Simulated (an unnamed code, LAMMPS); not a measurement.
# A frame of liquid 96GeO2-4CaO (mol %) from 2500 K, run at 300 K (71 atoms) in motion, part 2 of 3

Wanted: a short trajectory of a frame of liquid 96GeO2-4CaO (mol %) from 2500 K, run at 300 K (71 atoms) with its pair distributions.

unnamed code; Kohn-Sham DFT, LDA, PAW (set soft_2), plane waves.

The cell: 23 Ge, 1 Ca and 47 O. The starting topology of bonds comes from the classical model. The cell was made at 2500 K but the dynamics is set to 300 K: the trajectory isn't one at 2500 K. Only the Γ point is sampled, in a cell whose shortest periodic width is 10 Å.

So far. Step 3 (Dynamics started at 300 K): Mean square displacement from the first frame to the last: Ge 0.18 Å², Ca 1.0 Å², O 0.30 Å².

## 3. Dynamics started at 300 K (continued)

Mean square displacement against time lag:

```
time lag (fs)  Ca (Å²)  Ge (Å²)   O (Å²)
          1.0   4.6e-5   2.7e-5   1.2e-4
          5.0  0.00113   6.7e-4  0.00293
         10.0  0.00449  0.00262   0.0110
         14.0  0.00872  0.00496   0.0199
         19.0   0.0158  0.00862   0.0322
         23.0   0.0229   0.0119   0.0420
         28.0   0.0335   0.0164   0.0532
         32.0   0.0434   0.0200   0.0616
         37.0   0.0573   0.0246   0.0716
         41.0   0.0698   0.0283   0.0796
         46.0   0.0872   0.0329   0.0898
         50.0    0.102   0.0364   0.0980
         55.0    0.123   0.0408    0.108
         59.0    0.141   0.0442    0.115
         64.0    0.164   0.0483    0.124
         68.0    0.185   0.0515    0.130
         73.0    0.211   0.0555    0.138
         77.0    0.233   0.0585    0.145
         82.0    0.262   0.0623    0.153
         86.0    0.285   0.0653    0.160
         91.0    0.316   0.0690    0.168
         95.0    0.342   0.0719    0.174
        100.0    0.375   0.0753    0.181
        104.0    0.403   0.0780    0.186
        109.0    0.438   0.0813    0.192
```

Over the second half of 217 fs the temperature averages 561 K, falling from about 665 to 456 K (means over the first and last quarter of that half). From first frame to last Ca has the largest mean square displacement, 1.0 Å² at the end; the farthest move is 1.01 Å. The mean temperature of 561 K lies well off the 300 K of the input, so the thermostat hasn't yet brought the run to equilibrium. The count of bonds goes from 98 in the first frame to 98 in the last, by one set of cutoffs: 4 pairs passed out of them and 4 came within. The run spans 0.22 ps, too short for its means to be equilibrium values.

## 4. Local order late in the run

The g(r) is a mean over the second half; what follows it is taken at the last frame.

Density 3.67 g/cm³, 15.69 Å³ an atom.

Mean of 14 frames. g(r), total and by pair (bins of 0.2 Å):

```
r (Å)  total   O-O  O-Ge  O-Ca  Ge-Ge  Ge-Ca  Ca-Ca
 1.60   0.82  0.00  1.90  0.00   0.00   0.00   0.00
 1.80   4.28  0.00  9.99  0.00   0.00   0.00   0.00
 2.00   0.18  0.00  0.41  0.33   0.00   0.00   0.00
 2.20   0.08  0.02  0.05  2.80   0.00   0.00   0.00
 2.40   0.15  0.16  0.07  2.49   0.00   0.00   0.00
 2.60   0.71  1.47  0.05  2.35   0.00   0.00   0.00
 2.80   1.66  3.60  0.12  0.43   0.06   1.33   0.00
 3.00   1.24  2.25  0.25  0.59   1.22   0.95   0.00
 3.20   0.72  0.73  0.22  0.26   2.72   1.88   0.00
 3.40   0.86  0.69  0.48  0.06   3.37   0.00   0.00
 3.60   0.66  0.50  0.91  0.56   0.26   1.13   0.00
 3.80   0.72  0.42  1.06  1.50   0.19   3.14   0.00
 4.00   0.88  0.63  1.27  0.76   0.32   0.69   0.00
 4.20   1.12  0.71  1.78  0.65   0.22   1.41   0.00
 4.40   1.29  0.88  1.88  0.94   0.65   0.92   0.00
 4.60   1.12  0.89  1.39  0.92   1.03   0.66   0.00
 4.80   0.99  0.93  0.97  2.14   1.17   0.30   0.00
 5.00   1.11  1.40  0.74  1.25   1.50   0.28   0.00
```

Bonds by pair of elements; cutoffs follow the first minimum of g(r), held within bounds set by covalent radii, and pairs that aren't listed don't count as bonded:

```
pair A-B  cutoff (Å)  bonds  mean length (Å)  spread (Å)  shortest (Å)  B about A  A about B
    O-Ge        2.17     93             1.76       0.059          1.63       1.98       4.04
    O-Ca        2.83      5             2.37       0.166          2.14      0.106          5
```

How many atoms have how many bonded neighbours:

```
element  mean   2  3   4  5
     Ca     5   0  0   0  1
     Ge  4.04   0  0  22  1
      O  2.08  43  4   0  0
```

Bond angles (no mean is given where the spread exceeds 20°):

```
  angle  count  mean (°)  spread (°)
 O-Ge-O    142       109        10.5
Ge-O-Ge     47       138        14.9
 O-Ca-O     10         -           -
Ca-O-Ge      8         -           -
```

Oxygen atoms by the number of network formers (Si, P, Ge, B, Al, As, Ga) bound to them:

```
network formers bound to O  O atoms  per cent
                         0        0         0
                         1        2       4.3
                         2       44      93.6
                         3        1       2.1
```

Network units: each former by its oxygen neighbours and how many of them bridge to another former:

```
former  O neighbours  bridging O  atoms
    Ge             4           3      2
    Ge             4           4     20
    Ge             5           5      1
```

Bond length by coordination (bonds to H left out):

```
element  coordination  atoms  mean bond length (Å)
     Ge             4     22                  1.76
     Ge             5      1                  1.85
      O             2     43                  1.76
      O             3      4                  2.00
```

Rings of the network by King's shortest-path rule, up to 12 atoms, one path for each pair of neighbours; H, halogens, alkali and alkaline-earth atoms are left out, and the last column divides by all other atoms, bonded or not:

```
ring size (atoms)  rings  per network atom
                6      3             0.043
               10     14               0.2
               12     15             0.214
```

By these cutoffs all Ca atoms have 5, 96 % of Ge atoms have 4 and 91 % of O atoms have 2 bonded neighbours. The O-Ge-O angle averages 109° with a spread of 10°. 94 % of the oxygens bridge two formers (Ge) and 4 % are non-bridging; 2 % join three. The commonest Ge unit has 4 oxygens, 4 of them shared with other formers (20 of 23 atoms). Rings of 12 atoms are the most common (47 % of those counted); sizes run from 6 to 12, where the search stops.

## 5. Single point at the last frame

The last frame is solved again with fuller output, to read the electronic structure of a thermally displaced geometry.

Input file input.yaml:

```yaml
crystal:
  lattice:
    - [10.367, 0.0, 0.0]
    - [0.0, 10.367, 0.0]
    - [0.0, 0.0, 10.367]
  atoms:
    - { symbol: Ge, position: [0.60138, 0.66912, 0.60418] }
    - { symbol: Ge, position: [0.49319, 0.53364, 0.35199] }
    - { symbol: Ge, position: [0.08969, 0.18692, 0.01674] }
    - { symbol: Ge, position: [0.78557, 0.07634, 0.40908] }
    - { symbol: Ge, position: [0.53285, 0.11832, 0.21749] }
    - { symbol: Ge, position: [0.01715, 0.80645, 0.77063] }
    - { symbol: Ge, position: [0.29667, 0.41887, 0.93464] }
    - { symbol: Ge, position: [0.43568, 0.396, 0.63044] }
    - { symbol: Ge, position: [0.17442, 0.70584, 0.03624] }
    - { symbol: Ge, position: [0.43599, 0.90752, 0.69766] }
    - { symbol: Ge, position: [0.9409, 0.59745, 0.17598] }
    - { symbol: Ge, position: [0.34133, 0.97147, 0.0012] }
    - { symbol: Ge, position: [0.57778, 0.38277, 0.08504] }
    - { symbol: Ge, position: [0.83759, 0.0114, 0.91267] }
    - { symbol: Ge, position: [0.26312, 0.92447, 0.44512] }
    - { symbol: Ge, position: [0.64328, 0.15081, 0.69034] }
    - { symbol: Ge, position: [0.42214, 0.7854, 0.21516] }
    - { symbol: Ge, position: [0.72623, 0.77991, 0.08404] }
    - { symbol: Ge, position: [0.29446, 0.2425, 0.42825] }
    - { symbol: Ge, position: [0.90396, 0.57922, 0.59492] }
    - { symbol: Ge, position: [0.79491, 0.5379, 0.91474] }
    - { symbol: Ge, position: [0.01175, 0.31263, 0.31824] }
    - { symbol: Ge, position: [0.98994, 0.83895, 0.4687] }
    - { symbol: Ca, position: [0.07402, 0.41201, 0.73337] }
    - { symbol: O, position: [0.26393, 0.56645, 0.00248] }
    - { symbol: O, position: [0.76548, 0.93774, 0.04858] }
    - { symbol: O, position: [0.37942, 0.89872, 0.85729] }
    - { symbol: O, position: [0.96391, 0.4294, 0.56008] }
    - { symbol: O, position: [0.16782, 0.33706, 0.37971] }
    - { symbol: O, position: [0.46521, 0.01407, 0.09649] }
    - { symbol: O, position: [0.58153, 0.31053, 0.67885] }
    - { symbol: O, position: [0.59284, 0.64178, 0.42991] }
    - { symbol: O, position: [0.74778, 0.11, 0.56817] }
    - { symbol: O, position: [0.72077, 0.10247, 0.83641] }
    - { symbol: O, position: [0.15116, 0.33117, 0.93701] }
    - { symbol: O, position: [0.36975, 0.63725, 0.28063] }
    - { symbol: O, position: [0.49183, 0.56211, 0.64112] }
    - { symbol: O, position: [0.31709, 0.86352, 0.59917] }
    - { symbol: O, position: [0.63282, 0.22975, 0.13914] }
    - { symbol: O, position: [0.14031, 0.7946, 0.89583] }
    - { symbol: O, position: [0.13957, 0.83242, 0.38588] }
    - { symbol: O, position: [0.3866, 0.89593, 0.33404] }
    - { symbol: O, position: [0.72723, 0.69038, 0.94199] }
    - { symbol: O, position: [0.30241, 0.80885, 0.09298] }
    - { symbol: O, position: [0.8806, 0.87252, 0.84071] }
    - { symbol: O, position: [0.49794, 0.06199, 0.69339] }
    - { symbol: O, position: [0.86974, 0.22273, 0.35404] }
    - { symbol: O, position: [0.57687, 0.48719, 0.21886] }
    - { symbol: O, position: [0.9263, 0.68772, 0.46581] }
    - { symbol: O, position: [0.42174, 0.34281, 0.02] }
    - { symbol: O, position: [0.32071, 0.43006, 0.77033] }
    - { symbol: O, position: [0.41273, 0.20103, 0.30354] }
    - { symbol: O, position: [0.0654, 0.24964, 0.15923] }
    - { symbol: O, position: [0.58006, 0.82738, 0.65345] }
    - { symbol: O, position: [0.4249, 0.41092, 0.44907] }
    - { symbol: O, position: [0.672, 0.43091, 0.96007] }
    - { symbol: O, position: [0.87402, 0.46913, 0.7883] }
    - { symbol: O, position: [0.3251, 0.26606, 0.60359] }
    - { symbol: O, position: [0.21907, 0.08286, 0.44482] }
    - { symbol: O, position: [0.55948, 0.77417, 0.11785] }
    - { symbol: O, position: [0.00777, 0.89712, 0.62068] }
    - { symbol: O, position: [0.75761, 0.6362, 0.65434] }
    - { symbol: O, position: [0.65025, 0.0512, 0.31406] }
    - { symbol: O, position: [0.08813, 0.69053, 0.17257] }
    - { symbol: O, position: [0.96043, 0.11381, 0.94344] }
    - { symbol: O, position: [0.93283, 0.55511, 0.01797] }
    - { symbol: O, position: [0.94069, 0.47024, 0.27635] }
    - { symbol: O, position: [0.81889, 0.71773, 0.21441] }
    - { symbol: O, position: [0.2122, 0.0782, 0.01575] }
    - { symbol: O, position: [0.02926, 0.64583, 0.70945] }
    - { symbol: O, position: [0.88274, 0.94455, 0.38355] }
kpoints:
  mp_grid: { grid: [1, 1, 1] }
hamiltonian:
  xc: lda
scf:
  occupations: { method: fixed }
output:
  forces: true
  stress: true
  populations: true
  dos:
    method: { smearing: { sigma: 0.08 } }
    de: 0.1
    projected: { site_lists: { Ca: [Ca], Ge: [Ge], O: [O] } }
  eigenvalues: true
  write_density: true
  write_potential: true
  volumetric_format: npy
```

Command:

```sh
> dft run input.yaml --threads 4 --pin off --max-ram 8192MiB --backend cpu --events-out ev --progress --plain --runs-dir out
```

The program printed:

```text
[...]
Crystal: 71 atoms, lattice volume = 1114.190 Å³
Basis set: ecut = 420 eV, 21879 PW (Γ)
Bands: 378, of which v1, the nominal top of the filled ones, is band 307 counted from 1 (306 counted from 0)
Symmetry: 1 space group operations
[...]
k-points: 1
[...]
SCF iter   1: F=—  HF=-124819.601278 eV  |F-HF|=—  |Δ(HF+E_count)|=         —  Δρ=1.42e-2  dr2=2.05e0  ethr=1.77e-3  ⟨swp⟩=5.0  Hψ=1235  notcnv=0  defer=68
[...]
SCF iter  11: F=-124819.004566 eV  HF=-124819.004566 eV  |F-HF|=1.29e-8  |Δ(HF+E_count)|=   2.11e-9  Δρ=7.60e-7  dr2=9.14e-9  ethr=1.63e-11  ⟨swp⟩=7.0  Hψ=2124  notcnv=0
SCF 1 converged in 11 iterations: F = -124819.004566 eV  dr2 = 9.14e-9
[...]
SCF converged after 11 iterations
Free energy (F): -124819.004566 eV
[...]
Internal energy: -124819.004566 eV  (E = F + TS)
E sigma→0 (E₀):  -124819.004566 eV
Fermi energy:    3.416894 eV
[...]
--- Forces (eV/Å), atoms counted from 1 ---
  atom   1  Ge     2.24138054     0.57752393    -2.41685515
  atom   2  Ge    -1.42373147     1.16226149     0.25919445
  atom   3  Ge     0.33652718     1.03411512    -1.13612315
  atom   4  Ge     1.02518030     1.71411664    -0.57924239
  atom   5  Ge    -0.56590235     1.21876129     0.17117276
  atom   6  Ge     0.42793948    -1.34171715    -0.95450273
  atom   7  Ge     1.36490297    -0.43389013     0.24347328
  atom   8  Ge     0.67656003    -0.17231224     1.19892830
  atom   9  Ge     0.85630581    -1.04669865    -1.52969134
  atom  10  Ge     2.55581282     1.28490264     1.14800573
  atom  11  Ge    -0.16321957     1.87849253     0.87140796
  atom  12  Ge    -1.54778495    -0.70642313    -0.57662255
  atom  13  Ge    -1.07593849    -0.97552663     0.64744386
  atom  14  Ge    -2.18851418     0.19555094     0.84854456
[...]
atom  70  O     -0.44203690     0.86098984     0.10029551
  atom  71  O      0.66043606    -0.55989216     0.49292220
  max |Σ_I F_I| component: 1.88e-4 eV/Å
--- Stress (GPa, compression-positive) ---
       -3.694284       1.341891       0.166448
        1.341891      -3.705939       0.467124
        0.166449       0.467124      -2.853994
  P = ⅓ Tr σ = -3.4181 GPa (-34.181 kbar)
--- Band table (eV) ---
[...]
--- Löwdin populations: 71 sites ---
  site symbol       q [e]
     0     Ge     12.4325
     1     Ge     12.4563
     2     Ge     12.3958
[...]
70      O      6.7034
  spilling = 0.005657 (of n_electrons = 614.000000)
```

Wall time 22 s (4 threads of Arm Neoverse V1, shared host); peak memory 1.4 GiB; 81 s of CPU time.

Numbers from this run:

```
free energy                                      : -124819.0046 eV
free energy per atom                             : -1758.0141 eV/atom
SCF cycles                                       : 11
pressure                                         : -3.418 GPa
r.m.s. force component                           : 0.9658 eV/Å
longest force                                    : 4.049 eV/Å
Fermi energy                                     : 3.417 eV
gap (highest filled to lowest empty level) : 1.369 eV
spilling of the projection                       : 0.005657
```

Neighbours are counted within 2.17 Å (O-Ge), 2.83 Å (O-Ca), the cutoffs taken from the dynamics.

Length of the force by element and coordination:

```
element  coordination  atoms  mean length of the force (eV/Å)  spread  least   most
     Ca           all      1                            0.312       0  0.312  0.312
     Ge           all     23                             1.83   0.647  0.718   3.35
     Ge             4     22                             1.85   0.654  0.718   3.35
     Ge             5      1                             1.39       0   1.39   1.39
      O           all     47                             1.27   0.874  0.215   4.05
      O             2     43                             1.26   0.886  0.215   4.05
      O             3      4                             1.36   0.719  0.498   2.43
```

Löwdin charges by element and coordination (they lack the spilled electrons, 0.049 e an atom on average):

```
element  coordination  atoms  mean charge (e)  spread   least    most
     Ca           all      1             1.81       0    1.81    1.81
     Ge           all     23             1.55  0.0341    1.47    1.61
     Ge             4     22             1.55  0.0341    1.47    1.61
     Ge             5      1             1.52       0    1.52    1.52
      O           all     47           -0.723  0.0381  -0.869  -0.666
      O             2     43           -0.720  0.0353  -0.869  -0.675
      O             3      4           -0.753  0.0516  -0.797  -0.666
```

(Part 2 of 3 ends here.)

[Logs are printed without paths, hosts, clocks, repeated set-up lines and the standing remarks that a program may print on its own settings, such as how far it seeks lower states.]

[Hosts, paths, dates, database ids (printed as entryN), source tags and the programs' standing remarks are cut or masked in the printed files.]
